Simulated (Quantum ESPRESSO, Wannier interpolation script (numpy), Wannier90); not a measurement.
# 2H MnSe2 monolayer: intrinsic Hall effects, part 3 of 3

How large a transverse current does the Berry curvature of 2H MnSe2 monolayer drive, and how does it follow the filling?

Quantum ESPRESSO and Wannier90; PBE, plane waves, spinors with spin–orbit coupling; Wannier interpolation.

So far. Step 3 (Relaxation): Over 10 geometries the lattice constant goes from 3.388 to 3.354 Å and the thickness between the outer atoms from 3.04 to 3.04 Å; the total force ends at 7.0e-4 eV/Å. Step 4 (SCF on spinors): The run ends ferromagnetic, in the typed pattern.

### Step 10. Sums over the zone

Level of this step: Wannier interpolation of PBE plane-wave DFT on spinors with spin-orbit coupling, PseudoDojo norm-conserving fully relativistic potentials; rigid bands, intrinsic parts; majority spin along the axis (Wannier interpolation script (numpy)).

Now the model is summed over the zone. Several meshes show the convergence; the finer ones use the symmetry of the state to skip equivalent points.

A script takes Wannier90's subspace and gauge as they are, with no iterations of its own, and reads the exact spin matrices. Pairs of states closer than 0.02 eV are damped in the spin and orbital sums (the key broadening serves the optics alone). Meshes are rounded to multiples of the Wannier mesh, and the results are averaged over the point group, which imposes its zeros and equalities. The cell holds 16.4 Å along the normal, vacuum included. Logs give S/cm of that cell; tables and results give the sheet's conductance, and components with a current or field along the normal have no meaning. The axis is that of the majority spin, which the programs print as a positive magnetization.

berry.in reads:

```
seed = w
model = wannier90
reduce_mesh = true
fermi_energy = 1.15171
temperature = 100
threads = 4
electrons = 19
moments = 0.000 -0.000 2.501  0.000 -0.000 -0.135  -0.000 0.000 -0.135
meshes = 55 55 1  120 120 1  180 180 1
outer_window = -13.93 21.81
frozen_window = -13.93 4.15
broadening = 0.1
plane = -0.5 -0.5 -0.0  1 0 0  0 1 0
plane_points = 61
node_window = 0.2
node_mesh = 14
```

Launch:

```
> python berry.py berry.in
```

The log of the run:

```text
Wannier interpolation of Berry-phase quantities

 bands 94, functions 28, k-points 25 (5 5 1), neighbours 8
 states in the outer window: 76 to 93; frozen: 26 to 26
 subspace: Omega_I = 28.6584 A^2 [...]; least singular value of the projections 3.88e-01; [...]; share on the trial orbitals 0.9658
 total spread 39.0385 A^2
   n      centre (A)                     spread (A^2)
   1   -0.0002    0.0001    8.1750     2.1332
   2   -0.0002    0.0001    8.1750     2.2718
   3    0.0000    0.0000    8.1750     0.6627
   4    0.0000    0.0000    8.1750     0.9371
   5    0.0000   -0.0045    8.1750     0.6389
   6    0.0000   -0.0079    8.1750     0.7718
[...]
sums are averaged over 12 operations of the point group (6 with time reversal)
 Fermi level of the model for 19 electrons at 100 K: 1.1475 eV (-4 meV from the typed one)
 model ready after 1 s

 anomalous Hall conductivity at the Fermi level (S/cm)
   mesh            T = 0: yz          zx          xy    |  T: yz          zx          xy       seconds   points summed
   55   55    1          0.0         0.0       -35.4  |         0.0         0.0       -35.6       1.2      3025
  120  120    1          0.0         0.0       -35.6  |         0.0         0.0       -35.2       1.1      2725
  180  180    1          0.0         0.0       -35.2  |         0.0         0.0       -35.1       2.3      5875
 mesh 55 55 1: spin Hall z:xy x:yz y:zx       1.3       0.6       0.4; orbital     309.2    -192.2      22.0; Nernst   0.000   0.000   0.040
 mesh 120 120 1: spin Hall z:xy x:yz y:zx       1.1       0.7       0.4; orbital     308.5    -191.7      22.2; Nernst   0.000   0.000   0.042
 mesh 180 180 1: spin Hall z:xy x:yz y:zx       1.1       0.7       0.4; orbital     308.7    -191.9      22.2; Nernst   0.000   0.000   0.042
 largest part removed by the averaging on the shifted mesh 55 55 1 (noise of model and mesh): ahc 0, shc 0, ohc 2

 at the Fermi level, T = 100 K: states below 19.000, density of states 2.647 /eV a cell
 anomalous Nernst conductivity yz zx xy (A/(m K)):     0.000     0.000     0.042
 plasma energies xx yy zz (eV):    2.218    2.218    0.000
 spin moment of the model (muB):    0.000    0.000    2.268
 orbital moment about the atoms (muB):   0.0000   0.0000   0.0881
 spin Hall conductivity ((hbar/e) S/cm); rows current, columns field
   x         0.0        0.0        0.0
             0.0        0.0        0.7
             0.0       -0.4        0.0
   y         0.0        0.0       -0.7
             0.0        0.0        0.0
             0.4        0.0        0.0
   z         0.0        1.1        0.0
            -1.1        0.0        0.0
             0.0        0.0        0.0
 orbital (atom-centred) Hall conductivity ((hbar/e) S/cm); rows current, columns field
   x         0.0        0.0        0.0
             0.0        0.0     -191.9
             0.0      -22.2        0.0
   y         0.0        0.0      191.9
             0.0        0.0        0.0
            22.2        0.0        0.0
   z         0.0      308.7        0.0
          -308.7        0.0        0.0
             0.0        0.0        0.0
[...]
curvature map on 61 x 61 points: largest |Omega| x y z (A^2)        0.0        0.0        6.7

 touching points of neighbouring bands within 0.2 eV: 12 found (0 s; the search isn't exhaustive)
    k (fractional)              lower band  E-EF (eV)  Chern number
  -0.1310  -0.1350   0.0000       20       0.180 line or unresolved
   0.2869   0.0231   0.0000       19      -0.107 line or unresolved
   0.0230   0.2870   0.0000       19      -0.107 line or unresolved
   0.1598  -0.2757   0.0000       19       0.113 line or unresolved
  -0.2757   0.1598   0.0000       19       0.114 line or unresolved
   0.1463  -0.2699   0.0000       20       0.158 line or unresolved
  -0.2699   0.1463   0.0000       20       0.158 line or unresolved
   0.2706  -0.0885   0.0000       20       0.169 line or unresolved
  -0.0887   0.2706   0.0000       20       0.169 line or unresolved
  -0.2691   0.3037   0.0000       19      -0.055 line or unresolved
   0.3037  -0.2691   0.0000       19      -0.055 line or unresolved
   0.1608   0.1091   0.0000       20       0.167 line or unresolved

 done after 8 s
```

Wall time 8.7 s (4 threads of Arm Neoverse V1, shared host); peak memory 0.19 GiB.

The model follows the run's bands within 1.5 eV of the Fermi energy to 18 meV r.m.s. and 62 meV at worst, inside the 50 and 400 meV that were set as limits.

On the meshes from coarse to fine the Hall conductance at 100 K reads -0.150, -0.148 and -0.148 e²/h. The last step changes it by under 1 %, so at the Fermi energy the sum has settled for this model.

On the meshes from coarse to fine the spin Hall component z:xy at 100 K reads 0.005, 0.005 and 0.005 (hbar/e) e²/h. The value is small.

T = 100 K, mesh [180, 180, 1]. Table of anomalous Hall conductivity, xy by shift of the Fermi energy, zero at the neutral filling:

```tsv
shift of the Fermi energy (eV)	anomalous Hall conductivity, xy (e²/h)
-1.50	-0.163
-1.40	0.173
-1.30	0.779
-1.20	0.255
-1.10	0.013
-1.00	0.037
-0.90	0.058
-0.80	0.008
-0.65	-0.07
-0.55	0.013
-0.45	0.016
-0.35	0
-0.25	-0.021
-0.15	-0.078
-0.05	-0.119
0.00	-0.148
0.05	-0.184
0.15	-0.923
0.25	0.18
0.35	-0.149
0.45	-0.318
0.55	-0.341
0.65	-0.413
0.80	-0.53
0.90	-0.624
1.00	-0.736
1.10	-0.87
1.20	-0.855
1.30	-0.263
1.40	-0.639
1.50	0.29
```

T = 100 K, mesh [180, 180, 1]. The spin Hall conductivity, z:xy by shift of the Fermi energy, zero at the neutral filling:

shift of the Fermi energy (eV), spin Hall conductivity, z:xy ((hbar/e) e²/h) and a bar from the least value:
```
    -1.50      0.208 ##############
    -1.35      0.356 ###################
    -1.20      0.200 #############
    -1.05      0.001 #######
    -0.95     -0.011 ######
    -0.80      0.003 #######
    -0.65      0.036 ########
    -0.50      0.002 #######
    -0.35      0.012 #######
    -0.20      0.014 #######
    -0.05      0.008 #######
     0.00      0.005 #######
     0.05      0.011 #######
     0.20     -0.195 
     0.35     -0.035 #####
     0.50      0.163 ############
     0.65      0.219 ##############
     0.80      0.276 ################
     0.95      0.349 ###################
     1.05      0.393 ####################
     1.20      0.419 #####################
     1.35      0.430 #####################
     1.50      0.683 ##############################
```

Sign(Ω) log10(1 + |Ω|/Å²), Ω along z of the filled states over k along [1.0, 0.0, 0.0] and k along [0.0, 1.0, 0.0].

Ten even steps from '0' (-0.778) to '9' (0.854), each cell a mean:
```
533367777775234677522222224776
654335777775334567622222222377
665444466664444566522333333225
365554433223344555522233333222
235555432101234555542223333322
224566553100024566652222333322
222567776420024677764222222222
234668899742123789887643322222
665568799864333579988765555665
665556689875444457898765556777
655555567765444445677655555566
444444444433334443334444444444
222334333111233444321113334332
677555443100023555421001134545
777777775200024677754100036777
776667777642234789997432136777
776666777764335678998654335777
776655667775444567888765444577
776655566775344556777765544347
676666666676334555555555555434
367766666677334566542234566543
424677777776334566632222346664
```
Columns: k along [1.0, 0.0, 0.0] from -0.5 to 0.5; rows upwards: k along [0.0, 1.0, 0.0] from -0.5 to 0.5.

### Step 11. Size in conductance quanta

The log gives -35.1 S/cm for a cell 16.35 Å high. A sheet's conductance is that value times the height: -35.1 S/cm × 16.35×10⁻⁸ cm = -0.573×10⁻⁵ S. One quantum is e²/h = 3.874×10⁻⁵ S, so the sheet carries -0.148 e²/h, whatever the vacuum.

### Step 12. Summary of results

- state: ferromagnetic
- anomalous Hall conductivity at 100 K, σ_xy: -0.148 e²/h
- anomalous Nernst conductivity at 100 K: 0.069 nA/K, in doubt
- spin Hall conductivity z:xy (spin:current,field) at 100 K: 0.005 (hbar/e) e²/h
- Wannier functions: 28, miss along the path 18 meV r.m.s. near the Fermi energy

**Reading.** At 100 K the intrinsic Hall conductivity of the sheet is -0.148 e²/h. The spin Hall conductivity z:xy is 0.005 (hbar/e) e²/h. In doubt: the Nernst value (not checked against a second model). A shift of the Fermi energy by ±0.1 eV moves the largest component between -0.58 and -0.098 e²/h, so doping, disorder or another functional can change it much. The curvature on the map reaches about 6.7 Å². In the results only the spin Hall component with the spin along the moments is given; where spin–orbit splittings are small, it also hangs on the damping of close pairs (0.02 eV here). Only the intrinsic part is computed; wherever there are carriers, scattering adds side-jump and skew parts of either sign. The typed magnetic state was kept; it was not shown to be the lowest, and a real sample may order otherwise.

[Logs and program files are shortened in this print: banners, set-up blocks, solver, clock and traceback lines can be left out without a mark of their own.]

[Logs are printed without paths, hosts, clocks, repeated set-up lines and the standing remarks that a program may print on its own settings, such as how far it seeks lower states.]

[Hosts, paths, dates, database ids (printed as entryN), source tags and the programs' standing remarks are cut or masked in the printed files.]

[Where a cell is said to come from a database of computed structures, the database is the Materials Project.]

[Lattice constants of own cells that a recipe calls measured were typed without a cited source.]

[This study's Quantum ESPRESSO runs used version 7.5.]
